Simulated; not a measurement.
# EuS in the rock-salt structure: Hubbard U from linear response

Wanted: U for Eu in EuS in the rock-salt structure without fitting to experiment, with its cost and its spread between recipes.

Calculated with an electronic-structure code; functionals named at each step; plane waves, U on orthogonalised atomic orbitals unless named otherwise, collinear spin, no spin–orbit coupling.

Report form: the programs' logs are mostly left out.

## (1) Set-up

It takes space group Fm-3m (No. 225, cubic). Conventional cell: a = 5.808 Å, b = 5.808 Å, c = 5.808 Å, α = 90.00°, β = 90.00°, γ = 90.00°. Eu has 6 S at 2.90 Å nearest. Nearest to S lie 6 Eu at 2.90 Å. rocksalt prototype, lattice guessed from radii. Farther neighbours and most contacts between anions are not listed.

As a file:

```cif
data_structure
_symmetry_space_group_name_H-M 'P 1'
_symmetry_Int_Tables_number 1
_cell_length_a 4.1070
_cell_length_b 4.1070
_cell_length_c 4.1070
_cell_angle_alpha 60.000
_cell_angle_beta 60.000
_cell_angle_gamma 60.000
_cell_volume 48.99
loop_
_atom_site_label
_atom_site_type_symbol
_atom_site_fract_x
_atom_site_fract_y
_atom_site_fract_z
_atom_site_occupancy
Eu1 Eu 0.00000 0.00000 0.00000 1
S2 S 0.50000 0.50000 0.50000 1
```

This cell was built for the study (rocksalt prototype, lattice guessed from radii), not taken from an experiment; the compound need not form in this structure.

The parent cell was relaxed beforehand under LDA with U = 6 eV on Eu f, ortho-atomic projectors, from parallel moments.

## (2) The magnetic state

The response depends on the magnetic state, so a state is chosen first, with a typed U.

3 starts were run under PBEsol with U = 5.88 eV on Eu f, ortho-atomic projectors; the lowest per atom is taken, and its run is shown. Energies are taken at zero occupation width.

Input file input.yaml:

```yaml
crystal:
  lattice:
    - [0.0, 2.904100442, 2.904100442]
    - [2.904100442, 0.0, 2.904100442]
    - [2.904100442, 2.904100442, 0.0]
  atoms:
    - { symbol: Eu, position: [0.0, 0.0, 0.0], spin: 7.0 }
    - { symbol: S, position: [0.5, 0.5, 0.5] }
magnetization:
  spin_polarized: true
kpoints:
  mp_grid: { grid: [8, 8, 8] }
hamiltonian:
  xc: pbesol
  hubbard:
    sites: [{ species: Eu, l: f, u_eff: 5.88 }]
    projectors: ortho-atomic
scf:
  occupations: { method: fermi_dirac, width: 0.05 }
output:
  eigenvalues: true
```

Started as:

```bash
$ dft run input.yaml --threads 4 --pin off --max-ram 8192MiB --backend cpu --events-out ev --progress --plain --runs-dir out
```

The job ended after 2.9 s (4 threads of Arm Neoverse V2, shared host; peak memory 0.4 GiB; 9.6 s of CPU time).

```
                       start  atoms        final state  energy (meV an atom)
                  parallel +      2      ferromagnetic                   0.0
  compensated q=(0,0,1/2) +−      4  antiferromagnetic                   4.3
compensated q=(0,1/2,1/2) +−      4  antiferromagnetic                   5.7
```

Spin moment in the sphere by atom:

| atom | spin moment in the sphere (μB) |
| --- | --- |
| Eu1 | 6.84 |
| S2 | -0.07 |

Spin density of the compensated q=(0,0,1/2) +− start:

Spin density in the ac plane at fractional y = 0.000, with atoms of Eu within 0.2 Å of it.

Ten even steps from '_' (-15 e/Å³) to '@' (15 e/Å³), each cell a mean:
```
%%%%++++++++++++++++++++++**
++**++++++++++++++++++++++++
++++++++++++++++++++++++++++
++++++++++++++++++++++++++++
++++++++++++++++++======++++
++++++++++++++++============
====++++++++================
============================
============================
============================
--======================--::
__::====================--__
....======================--
==--========================
============================
============================
==================++++++====
================++++++++++++
++++========++++++++++++++++
++++++++++++++++++++++++++++
++++++++++++++++++++++++++++
++++++++++++++++++++++++++++
**++++++++++++++++++++++**##
@@##++++++++++++++++++++**@@
```
Columns run along a (4.1 Å), rows up along c (8.2 Å). Atoms in or near the plane, at fractional coordinates: Eu at (0.00, 0.00), Eu at (0.00, 0.50).

## (3) PBE, q-mesh 2×2×2, from U = 6 eV

The response is now measured on a state that already has a U. Where the value that comes out equals the one put in, U is self-consistent.

input.yaml, the sections that differ from step 2:

```yaml
crystal:
  lattice:
    - [0.0, 2.904100442, 2.904100442]
    - [2.904100442, 0.0, 2.904100442]
    - [2.904100442, 2.904100442, 0.0]
  atoms:
    - { symbol: Eu, position: [0.0, 0.0, 0.0], spin: 7.5 }
    - { symbol: S, position: [0.5, 0.5, 0.5] }
kpoints:
  mp_grid: { grid: [6, 6, 6] }
hamiltonian:
  xc: pbe
  hubbard:
    sites: [{ species: Eu, l: f, u_eff: linear-response, starting_u: 6.0 }]
    projectors: ortho-atomic
    lr: { qmesh: [2, 2, 2] }
# magnetization, scf, output: as in step 2
```

The job ended after 7.5 s (4 threads; peak memory 0.47 GiB; 27 s of CPU time).

The response of each shell:

```csv
site,electrons,χ₀ (1/eV),χ (1/eV),U (eV)
Eu1,6.954,-0.03152,-0.02122,15.46
```

For Eu1 the on-site elements alone give 1/χ₀ − 1/χ = 15.41 eV, the inverses of the full matrices 15.51 eV, and the program reports 15.46 eV, after an interpolation towards a dense mesh that it makes on unshifted meshes and on single cells of several shells. The state, moments and gap printed next belong to the closing SCF at this U.

This step gave:

| Quantity | Value |
| --- | --- |
| magnetization | 7 μB |
| final state | ferromagnetic |
| largest moment | 6.892 μB |

U on Eu is 15.46 eV.

## (4) PBE, q-mesh 2×2×2, isotropic strain to volume × 1.08

A change of volume alters both the overlap and the screening, so U need not stay put.

The cell differs from that of the last finished run.

input.yaml, the sections that differ from step 3:

```yaml
crystal:
  lattice:
    - [0.0, 2.9795651415, 2.9795651415]
    - [2.9795651415, 0.0, 2.9795651415]
    - [2.9795651415, 2.9795651415, 0.0]
  atoms:
    - { symbol: Eu, position: [0.0, 0.0, 0.0], spin: 7.5 }
    - { symbol: S, position: [0.5, 0.5, 0.5] }
hamiltonian:
  xc: pbe
  hubbard:
    sites: [{ species: Eu, l: f, u_eff: linear-response }]
    projectors: ortho-atomic
    lr: { qmesh: [2, 2, 2] }
# magnetization, kpoints, scf, output: as in step 3
```

Elapsed: 8.1 s, on 4 threads; peak memory 0.49 GiB; 30 s of CPU time.

The response of each shell:

| site | electrons | χ₀ (1/eV) | χ (1/eV) | U (eV) |
| --- | --- | --- | --- | --- |
| Eu1 | 6.835 | -0.7052 | -0.1045 | 8.09 |

For Eu1 the on-site elements alone give 1/χ₀ − 1/χ = 8.15 eV, the inverses of the full matrices 7.85 eV, and the program reports 8.09 eV, after an interpolation towards a dense mesh that it makes on unshifted meshes and on single cells of several shells. The state, moments and gap printed next belong to the closing SCF at this U.

Read from the output:

| Item | Value |
| --- | --- |
| magnetization | 7 μB |
| final state | ferromagnetic |
| largest moment | 6.887 μB |

U on Eu is 8.09 eV. No earlier run differs from this one in a single respect, so no shift is read off.

## (5) PBEsol, q-mesh 2×2×2

U mends what the functional lacks, so it depends on the functional.

input.yaml, the sections that differ from step 4:

```yaml
crystal:
  lattice:
    - [0.0, 2.904100442, 2.904100442]
    - [2.904100442, 0.0, 2.904100442]
    - [2.904100442, 2.904100442, 0.0]
  atoms:
    - { symbol: Eu, position: [0.0, 0.0, 0.0], spin: 7.5 }
    - { symbol: S, position: [0.5, 0.5, 0.5] }
hamiltonian:
  xc: pbesol
  hubbard:
    sites: [{ species: Eu, l: f, u_eff: linear-response }]
    projectors: ortho-atomic
    lr: { qmesh: [2, 2, 2] }
# magnetization, kpoints, scf, output: as in step 4
```

Elapsed: 8.2 s, on 4 threads; peak memory 0.47 GiB; 29 s of CPU time.

Bare and screened response, and U:

```csv
site,electrons,χ₀ (1/eV),χ (1/eV),U (eV)
Eu1,6.791,-0.8006,-0.1093,7.85
```

For Eu1 the on-site elements alone give 1/χ₀ − 1/χ = 7.90 eV, the inverses of the full matrices 7.71 eV, and the program reports 7.85 eV, after an interpolation towards a dense mesh that it makes on unshifted meshes and on single cells of several shells. The state, moments and gap printed next belong to the closing SCF at this U.

Read from the output:

```yaml
magnetization: 7 μB
final_state: ferromagnetic
largest_moment: 6.856 μB
```

U on Eu is 7.85 eV. No earlier run differs from this one in a single respect, so no shift is read off.

## (6) PBE, q-mesh 2×2×2

A mesh of wavevectors stands for a supercell in which the shifted site is farther from its images.

Changes to input.yaml since step 5:

```diff
@@ -13,3 +13,3 @@
 hamiltonian:
-  xc: pbesol
+  xc: pbe
   hubbard:
```

It took 8.2 s on 4 threads; peak memory 0.47 GiB.

The response of each shell:

```
site  electrons  χ₀ (1/eV)  χ (1/eV)  U (eV)
 Eu1      6.802    -0.7365   -0.1071    7.92
```

For Eu1 the on-site elements alone give 1/χ₀ − 1/χ = 7.98 eV, the inverses of the full matrices 7.77 eV, and the program reports 7.92 eV, after an interpolation towards a dense mesh that it makes on unshifted meshes and on single cells of several shells. The state, moments and gap printed next belong to the closing SCF at this U.

This step gave:

| Property | Result |
| --- | --- |
| magnetization | 7 μB |
| final state | ferromagnetic |
| largest moment | 6.861 μB |

U on Eu is 7.92 eV here against 7.85 eV (+0.9 %) in the run that differs in the functional alone (PBEsol, q-mesh 2×2×2), at 1.0 times its CPU time.

## (7) LDA, q-mesh 2×2×2

Changes to input.yaml since step 6:

```diff
@@ -13,3 +13,3 @@
 hamiltonian:
-  xc: pbe
+  xc: lda
   hubbard:
```

Run time: 8 s. Hardware: 4 threads; peak memory 0.47 GiB.

Bare and screened response, and U:

```
site  electrons  χ₀ (1/eV)  χ (1/eV)  U (eV)
 Eu1      6.791    -0.8438   -0.1098    7.87
```

For Eu1 the on-site elements alone give 1/χ₀ − 1/χ = 7.93 eV, the inverses of the full matrices 7.67 eV, and the program reports 7.87 eV, after an interpolation towards a dense mesh that it makes on unshifted meshes and on single cells of several shells. The state, moments and gap printed next belong to the closing SCF at this U.

This step gave:

| Property | Result |
| --- | --- |
| magnetization | 7 μB |
| final state | ferromagnetic |
| largest moment | 6.854 μB |

U on Eu is 7.87 eV here against 7.92 eV (-0.6 %) in the run that differs in the functional alone (PBE, q-mesh 2×2×2), at 0.97 times its CPU time.

## (8) PBE, q-mesh 2×2×2, from U = 3 eV

Changes to input.yaml since step 7:

```diff
@@ -13,5 +13,5 @@
 hamiltonian:
-  xc: lda
+  xc: pbe
   hubbard:
-    sites: [{ species: Eu, l: f, u_eff: linear-response }]
+    sites: [{ species: Eu, l: f, u_eff: linear-response, starting_u: 3.0 }]
     projectors: ortho-atomic
```

Run time: 7.6 s. Hardware: 4 threads; peak memory 0.47 GiB.

Site by site:

| site | electrons | χ₀ (1/eV) | χ (1/eV) | U (eV) |
| --- | --- | --- | --- | --- |
| Eu1 | 6.902 | -0.1611 | -0.06261 | 9.70 |

For Eu1 the on-site elements alone give 1/χ₀ − 1/χ = 9.77 eV, the inverses of the full matrices 9.63 eV, and the program reports 9.70 eV, after an interpolation towards a dense mesh that it makes on unshifted meshes and on single cells of several shells. The state, moments and gap printed next belong to the closing SCF at this U.

This step gave:

- magnetization: 7 μB
- final state: ferromagnetic
- largest moment: 6.872 μB

U on Eu is 9.70 eV here against 7.92 eV (+23 %) in the run that differs in the starting U alone (PBE, q-mesh 2×2×2), at 0.92 times its CPU time.

## (9) PBE, q-mesh 2×2×2, isotropic strain to volume × 0.96

The cell differs from that of the last finished run.

input.yaml, the sections that differ from step 8:

```yaml
crystal:
  lattice:
    - [0.0, 2.8648510301, 2.8648510301]
    - [2.8648510301, 0.0, 2.8648510301]
    - [2.8648510301, 2.8648510301, 0.0]
  atoms:
    - { symbol: Eu, position: [0.0, 0.0, 0.0], spin: 7.5 }
    - { symbol: S, position: [0.5, 0.5, 0.5] }
hamiltonian:
  xc: pbe
  hubbard:
    sites: [{ species: Eu, l: f, u_eff: linear-response }]
    projectors: ortho-atomic
    lr: { qmesh: [2, 2, 2] }
# magnetization, kpoints, scf, output: as in step 8
```

The job ended after 8.2 s (4 threads; peak memory 0.47 GiB).

Site by site:

| site | electrons | χ₀ (1/eV) | χ (1/eV) | U (eV) |
| --- | --- | --- | --- | --- |
| Eu1 | 6.782 | -0.7795 | -0.1086 | 7.86 |

For Eu1 the on-site elements alone give 1/χ₀ − 1/χ = 7.92 eV, the inverses of the full matrices 7.71 eV, and the program reports 7.86 eV, after an interpolation towards a dense mesh that it makes on unshifted meshes and on single cells of several shells. The state, moments and gap printed next belong to the closing SCF at this U.

This step gave:

| Property | Result |
| --- | --- |
| magnetization | 7 μB |
| final state | ferromagnetic |
| largest moment | 6.845 μB |

U on Eu is 7.86 eV here against 7.92 eV (-0.7 %) in the run that differs in the volume alone (PBE, q-mesh 2×2×2), at 0.99 times its CPU time.

## (10) PBE, q-mesh 2×2×2, isotropic strain to volume × 1.04

The cell differs from that of the last finished run.

Changes to input.yaml since step 9:

```diff
@@ -2,5 +2,5 @@
   lattice:
-    - [0.0, 2.8648510301, 2.8648510301]
-    - [2.8648510301, 0.0, 2.8648510301]
-    - [2.8648510301, 2.8648510301, 0.0]
+    - [0.0, 2.9423166725, 2.9423166725]
+    - [2.9423166725, 0.0, 2.9423166725]
+    - [2.9423166725, 2.9423166725, 0.0]
   atoms:
```

Run time: 8.3 s. Hardware: 4 threads; peak memory 0.48 GiB.

Bare and screened response, and U:

```csv
site,electrons,χ₀ (1/eV),χ (1/eV),U (eV)
Eu1,6.820,-0.7075,-0.1049,8.06
```

For Eu1 the on-site elements alone give 1/χ₀ − 1/χ = 8.12 eV, the inverses of the full matrices 7.83 eV, and the program reports 8.06 eV, after an interpolation towards a dense mesh that it makes on unshifted meshes and on single cells of several shells. The state, moments and gap printed next belong to the closing SCF at this U.

Numbers from this step:

```yaml
magnetization: 7 μB
final_state: ferromagnetic
largest_moment: 6.875 μB
```

U on Eu is 8.06 eV here against 7.86 eV (+2 %) in the run that differs in the volume alone (PBE, q-mesh 2×2×2, isotropic strain to volume × 0.96), at 1.0 times its CPU time.

## (11) PBE, q-mesh 2×2×2, from U = 4.5 eV

input.yaml, the sections that differ from step 10:

```yaml
crystal:
  lattice:
    - [0.0, 2.904100442, 2.904100442]
    - [2.904100442, 0.0, 2.904100442]
    - [2.904100442, 2.904100442, 0.0]
  atoms:
    - { symbol: Eu, position: [0.0, 0.0, 0.0], spin: 7.5 }
    - { symbol: S, position: [0.5, 0.5, 0.5] }
hamiltonian:
  xc: pbe
  hubbard:
    sites: [{ species: Eu, l: f, u_eff: linear-response, starting_u: 4.5 }]
    projectors: ortho-atomic
    lr: { qmesh: [2, 2, 2] }
# magnetization, kpoints, scf, output: as in step 10
```

It took 7.5 s on 4 threads; peak memory 0.47 GiB; 27 s of CPU time.

Bare and screened response, and U:

| site | electrons | χ₀ (1/eV) | χ (1/eV) | U (eV) |
| --- | --- | --- | --- | --- |
| Eu1 | 6.932 | -0.07218 | -0.03908 | 11.67 |

For Eu1 the on-site elements alone give 1/χ₀ − 1/χ = 11.73 eV, the inverses of the full matrices 11.61 eV, and the program reports 11.67 eV, after an interpolation towards a dense mesh that it makes on unshifted meshes and on single cells of several shells. The state, moments and gap printed next belong to the closing SCF at this U.

Numbers from this step:

| Item | Value |
| --- | --- |
| magnetization | 7 μB |
| final state | ferromagnetic |
| largest moment | 6.88 μB |

U on Eu is 11.67 eV here against 9.70 eV (+20 %) in the run that differs in the starting U alone (PBE, q-mesh 2×2×2, from U = 3 eV), at 0.99 times its CPU time.

## (12) PBE, q-mesh 2×2×2, 0.25 holes a magnetic atom

Added charge changes the screening, and the filling of the shell where it goes there.

input.yaml, the sections that differ from step 11:

```yaml
total_charge: 0.25
hamiltonian:
  xc: pbe
  hubbard:
    sites: [{ species: Eu, l: f, u_eff: linear-response }]
    projectors: ortho-atomic
    lr: { qmesh: [2, 2, 2] }
scf:
  occupations: { method: fermi_dirac, width: 0.1 }
# crystal, magnetization, kpoints, output: as in step 11
```

Run time: 9.5 s. Hardware: 4 threads; peak memory 0.5 GiB; 34 s of CPU time.

Bare and screened response, and U:

| site | electrons | χ₀ (1/eV) | χ (1/eV) | U (eV) |
| --- | --- | --- | --- | --- |
| Eu1 | 6.693 | -1.834 | -0.1177 | 7.95 |

For Eu1 the on-site elements alone give 1/χ₀ − 1/χ = 7.95 eV, the inverses of the full matrices 7.45 eV, and the program reports 7.95 eV, after an interpolation towards a dense mesh that it makes on unshifted meshes and on single cells of several shells. The state, moments and gap printed next belong to the closing SCF at this U.

This step gave:

```yaml
magnetization: 6.752 μB
final_state: ferromagnetic
largest_moment: 6.767 μB
```

U on Eu is 7.95 eV. No earlier run differs from this one in a single respect, so no shift is read off.

(Continued in part 2 of 2.)

[Logs and program files are shortened in this print: banners, set-up blocks, solver, clock and traceback lines can be left out without a mark of their own.]

[Logs are printed without paths, hosts, clocks, repeated set-up lines and the standing remarks that a program may print on its own settings, such as how far it seeks lower states.]

[Hosts, paths, dates, database ids (printed as entryN), source tags and the programs' standing remarks are cut or masked in the printed files.]

[Where a cell is said to come from a database of computed structures, the database is the Materials Project.]
